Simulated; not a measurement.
**(SrO)1(MgS)3 [001] superlattice, started as rocksalt type: phonon inputs changed**

Aim: a phonon run on (SrO)1(MgS)3 [001] superlattice, started as rocksalt type at the usual settings, then tests of other inputs against it.

Calculated with an electronic-structure code; DFT PBE, scalar-relativistic, plane waves, PAW.

This is a report of a sequence of runs, with most program output left out.

The structure was built from a prototype and need not be the compound's stable phase.

## Step 1: The starting structure

Symmetry: P4/mmm, No. 123, tetragonal system. The conventional cell has a = 3.656 Å, b = 3.656 Å, c = 10.831 Å, α = 90.00°, β = 90.00°, γ = 90.00°. Nearest to Mg lie 5 S at 2.59 to 2.74 Å and 1 O at 2.68 Å. Nearest to Mg lie 6 S at 2.57 to 2.59 Å. O has 4 Sr at 2.59 Å and 2 Mg at 2.68 Å nearest. Nearest to S lie 5 Mg at 2.57 to 2.59 Å and 1 Sr at 2.84 Å. S has 6 Mg at 2.59 to 2.74 Å nearest. Sr has 4 O at 2.59 Å and 2 S at 2.84 Å nearest. Farther neighbours and most contacts between anions are not listed.

## Step 2: Zone-centre response

The cell comes from relaxations at this level that are not shown. The zone centre is the only wavevector solved here; it holds the modes that light can see, as far as symmetry allows. The response to a homogeneous field gives the Born charges and the dielectric tensor, and its change with displacement the Raman tensors.

Input file input.yaml:

```yaml
crystal:
  lattice:
    - [2.585510553, 2.585510553, 0.0]
    - [-2.585510553, 2.585510553, 0.0]
    - [0.0, 0.0, 10.8311337944]
  atoms:
    - { symbol: Mg, position: [0.5, 0.5, 0.247238246] }
    - { symbol: Mg, position: [0.0, 0.0, 0.5] }
    - { symbol: Mg, position: [0.5, 0.5, 0.752761754] }
    - { symbol: O, position: [0.5, 0.5, 0.0] }
    - { symbol: S, position: [0.0, 0.0, 0.2622645289] }
    - { symbol: S, position: [0.5, 0.5, 0.5] }
    - { symbol: S, position: [0.0, 0.0, 0.7377354711] }
    - { symbol: Sr, position: [0.0, 0.0, 0.0] }
kpoints:
  mp_grid: { grid: [8, 8, 2] }
hamiltonian:
  xc: pbe
scf:
  occupations: { method: fixed }
output:
  eigenvalues: true
phonons:
  method: dfpt
  dielectric: true
  rigid_motions: translations
  raman: true
```

The run is started by

```console
$ dft run input.yaml --threads 4 --pin off --max-ram 14336MiB --backend cpu --events-out ev --progress --plain --runs-dir out
```

It took 6.5 min on 4 threads of Arm Neoverse V1, shared host; peak memory 2.2 GiB.

A gap read on the k-mesh alone can miss the band edges.

Numbers from this step:

```
gap on the k-mesh                                       : 2.424 eV
volume per atom                                         : 18.10 Å³
sum-rule residual before enforcement                    : 5.48e-4 eV/Å²
miss of the charge sum rule                             : 0.01633 e
estimated error of the dielectric tensor                : 0.02163
estimated error of the Born charges                     : 0.01507 e
point group                                             : 4/mmm
highest optical mode at the zone centre (no LO-TO term) : 320.5 cm⁻¹
lowest optical zone-centre mode                         : -201.3 cm⁻¹
mean high-frequency dielectric constant                 : 5.076
largest Born charge (third of the trace)                : -2.592 e
top of the zone-centre spectrum with the field          : 418.4 cm⁻¹
```

Without the LO-TO term. Patterns of degenerate modes are one choice out of their space. The modes at Γ (shares of kinetic energy by element, %) (negative means imaginary):

```csv
mode,frequency (cm⁻¹),symmetry,Mg %,O %,S %,Sr %
1,-201.3,A2u,52,43,3,2
2,0.0,acoustic,27,6,35,32
3,0.0,acoustic,27,6,35,32
4,0.0,acoustic,27,6,35,32
5,75.9,Eu,16,1,24,59
6,75.9,Eu,16,1,24,59
7,112.0,Eg,44,0,56,0
8,112.0,Eg,44,0,56,0
9,126.0,Eu,53,1,41,5
10,126.0,Eu,53,1,41,5
11,136.3,A1g,89,0,11,0
12,170.3,A2u,13,1,51,34
13,220.3,A2u,57,21,17,5
14,238.4,Eu,3,83,10,4
15,238.4,Eu,3,83,10,4
16,252.5,Eu,58,9,33,0
17,252.5,Eu,58,9,33,0
18,258.2,Eg,56,0,44,0
19,258.2,Eg,56,0,44,0
20,269.9,Eu,43,0,57,0
21,269.9,Eu,43,0,57,0
22,293.1,A2u,6,12,55,26
23,307.1,A1g,11,0,89,0
24,320.5,A2u,45,16,39,0
```

Displacements in mode 1 (-201.3 cm⁻¹), the largest set to 1:
```
Mg1  0.00  0.00 -0.63
Mg2  0.00  0.00 -0.11
Mg3  0.00  0.00 -0.63
O4   0.00  0.00  1.00
S5   0.00  0.00  0.08
S6   0.00  0.00  0.12
S7   0.00  0.00  0.08
Sr8  0.00  0.00  0.09
```

Displacements in mode 23 (307.1 cm⁻¹), the largest set to 1:
```
Mg1  0.00  0.00  0.40
Mg2  0.00  0.00  0.00
Mg3  0.00  0.00 -0.40
O4   0.00  0.00  0.00
S5   0.00  0.00 -1.00
S6   0.00  0.00  0.00
S7   0.00  0.00  1.00
Sr8  0.00  0.00  0.00
```

Before it was imposed, the acoustic sum rule was missed by 5.5e-4 eV/Å² and the charge sum rule by 0.016 e. Small misses are needed for a sound result but don't prove that mesh and cutoff are converged. The lowest optical mode is imaginary, 201.3i cm⁻¹, so the energy falls along it.

The log warns of the k mesh: “the force constants stand on the 8×8×2 k-mesh, whose period is 11.80 times the interband length at k = (0.0000, 0.0000, 0.0000), direct gap 2.794 eV, under 14: take them and everything formed from them as unconverged”.

## Step 3: Test: looser force threshold

The change under test: looser force threshold. Small displacements give small forces, which a loose threshold can swamp. Against the base run the input also has finite displacements, to which this key belongs, in place of linear response, in the unit cell, no field response, no Raman tensors and a cap on SCF iterations.

input.yaml, as its differences from that of step 2:

```diff
@@ -20,2 +20,3 @@
   occupations: { method: fixed }
+  max_iter: 90
 output:
@@ -23,5 +24,5 @@
 phonons:
-  method: dfpt
-  dielectric: true
-  rigid_motions: translations
-  raman: true
+  method: fd
+  supercell: [1, 1, 1]
+  dr2_threshold: 0.0001
+  amplitude: 0.002
```

Wall time 34 s (4 threads); peak memory 0.56 GiB.

The run finished. A setting was moved off its sound value on purpose, so it serves as a test and not as the result.

The fault put into the input: a force threshold too loose for the displacement.

## Step 4: Test: coarser exchange-correlation grid

The change under test: coarser exchange-correlation grid. A coarse grid for exchange and correlation breaks translation symmetry slightly, which shows in the acoustic modes. Against the base run the input also has a 2×2×1 q mesh and no Raman tensors.

input.yaml, the sections that differ from step 3:

```yaml
scf:
  occupations: { method: fixed }
phonons:
  method: dfpt
  dielectric: true
  rigid_motions: translations
  qmesh: [2, 2, 1]
  temperatures: { t_max: 1000, t_step: 50 }
  qpath:
    path:
      - [[0.0, 0.0, 0.0], [0.0, 0.5, 0.0], [0.5, 0.5, 0.0], [0.0, 0.0, 0.0], [0.0, 0.0, 0.5], [0.0, 0.5, 0.5], [0.5, 0.5, 0.5], [0.0, 0.0, 0.5]]
      - [[0.0, 0.5, 0.0], [0.0, 0.5, 0.5]]
      - [[0.5, 0.5, 0.0], [0.5, 0.5, 0.5]]
    npoints: 10
basis:
  xc_grid: 1
# crystal, kpoints, hamiltonian, output: as in step 3
```

It took 5.4 min on 4 threads; peak memory 1.5 GiB.

This step gave:

| Property | Result |
| --- | --- |
| sum-rule residual before enforcement | 0.02097 eV/Å² |
| miss of the charge sum rule | 0.03236 e |
| estimated error of the dielectric tensor | 0.02395 |
| estimated error of the Born charges | 0.02526 e |
| mean high-frequency dielectric constant | 5.075 |
| largest Born charge (third of the trace) | -2.593 e |
| top of the zone-centre spectrum with the field | 418.2 cm⁻¹ |
| lowest mode on the q mesh (acoustic modes at Γ apart) | -220.4 cm⁻¹ |
| highest frequency at a solved wavevector (no LO-TO term at Γ) | 404.8 cm⁻¹ |

Frequencies (cm⁻¹) solved at each irreducible wavevector; negative means imaginary. Frequencies by wavevector, by row:

```csv
q in reciprocal lattice units,star,mode 1,mode 2,mode 3,mode 4,mode 22,mode 23,mode 24
0 0 0,1,-201.3,0,0,0,293.1,307.1,320.5
0 -0.5 0,2,-215.7,67.3,74.6,123.3,331.9,352.8,404.8
-0.5 -0.5 0,1,-220.4,103,105,132.4,297.8,308.4,308.4
```

Without the LO-TO term. Patterns of degenerate modes are one choice out of their space. Modes at Γ, with each element's share of the kinetic energy (negative means imaginary):

(Unchanged from step 2.)

With coarser exchange-correlation grid the modes at Γ move by up to 0.1 cm⁻¹.

The log warns of the k mesh: “the force constants stand on the 8×8×2 k-mesh, whose period is 11.80 times the interband length at k = (0.0000, 0.0000, 0.0000), direct gap 2.794 eV, under 14: take them and everything formed from them as unconverged”.

## Step 5: Results

```yaml
highest_optical_mode_at_the_zone_centre_no_lo_to_term_base: 321 cm⁻¹
lowest_optical_zone_centre_mode_base: -201 cm⁻¹
highest_optical_mode_at_the_zone_centre_no_lo_to_term_coarser_exchange_correlation_grid: 320 cm⁻¹
lowest_optical_zone_centre_mode_coarser_exchange_correlation_grid: -201 cm⁻¹
```

Of the tests that ran, the largest move (3.2 cm⁻¹) comes with looser force threshold. With finite displacements and looser force threshold in place of linear response, the modes at Γ move by up to 3.2 cm⁻¹, and the result is not to be trusted. With coarser exchange-correlation grid the modes at Γ move by up to 0.1 cm⁻¹. The base run itself has imaginary modes: it ran to its end, but the structure is not a minimum. With the field response the log warns that the k mesh is coarse for the force constants too, so the frequencies may not be converged. The starting cell was built on a prototype and not taken from a measurement, so the phase need not exist. These are harmonic frequencies at zero temperature: anharmonic shifts, linewidths and thermal expansion are left out.

[Logs are printed without paths, hosts, clocks, repeated set-up lines and the standing remarks that a program may print on its own settings, such as how far it seeks lower states.]

[Hosts, paths, dates, database ids (printed as entryN), source tags and the programs' standing remarks are cut or masked in the printed files.]
